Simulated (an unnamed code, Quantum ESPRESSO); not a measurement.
# 1T-PdS2, 1 layer: the energy at a withheld member of a series

How the rows were computed: Quantum ESPRESSO 7.5, PBE, GBRV ultrasoft. Cell and atoms are first relaxed; each strained cell is then held and the atoms relax in it. A periodic run with 15 Å of vacuum in the starting cell gives the vacuum levels, and bands follow along a path. The series steps biaxial strain. Energies count from the lowest.

```tsv
biaxial strain	energy (eV)
-4 %	0.0992
-3 %	0.0557
-2 %	0.0248
-1 %	0.0064
0 %	0.0000
1 %	0.0053
3 %	0.0492
4 %	0.0868
```

To predict: What is the energy at 2 %?

**Worked estimate.** The rows at 1 % and 3 % give a slope of (0.0492 − (0.0053))/(3 − (1)) = 0.02195, so a straight line gives 0.0272 eV. A parabola through these and the row at 0 % gives 0.0217 eV.

What the calculation gave: 0.0218 eV. The line misses by +0.0054 and the parabola by −0.0001 eV. The parabola does better.

**Limits.** Semilocal gaps are too small; the 1×1 cell can't ripple over many cells under compression as a free sheet would. No spin-orbit coupling.

Wall times in the study that this comes from, which may hold more runs than are used here (PBE, PdS2, 3 atoms), all on 4 MPI ranks of Arm Neoverse V1, shared host:

| program | run | k-mesh | cutoff | runs | wall time |
| --- | --- | --- | --- | --- | --- |
| Quantum ESPRESSO's pw.x | relaxation of atoms | 12×12×1 | 50 Ry | 9 | 24 s to 1.7 min each |
| Quantum ESPRESSO's pw.x | SCF | 12×12×1 | 40 Ry | 9 | 14 to 20 s each |
| Quantum ESPRESSO's pp.x | post-processing | – | – | 9 | 0.96 to 1 s each |
| Quantum ESPRESSO's pw.x | bands at fixed density | – | 40 Ry | 9 | 15 to 22 s each |

Each time is that of one step. Some steps read the files of earlier runs, which need not all be listed here.

[Logs are printed without paths, hosts, clocks, repeated set-up lines and the standing remarks that a program may print on its own settings, such as how far it seeks lower states.]
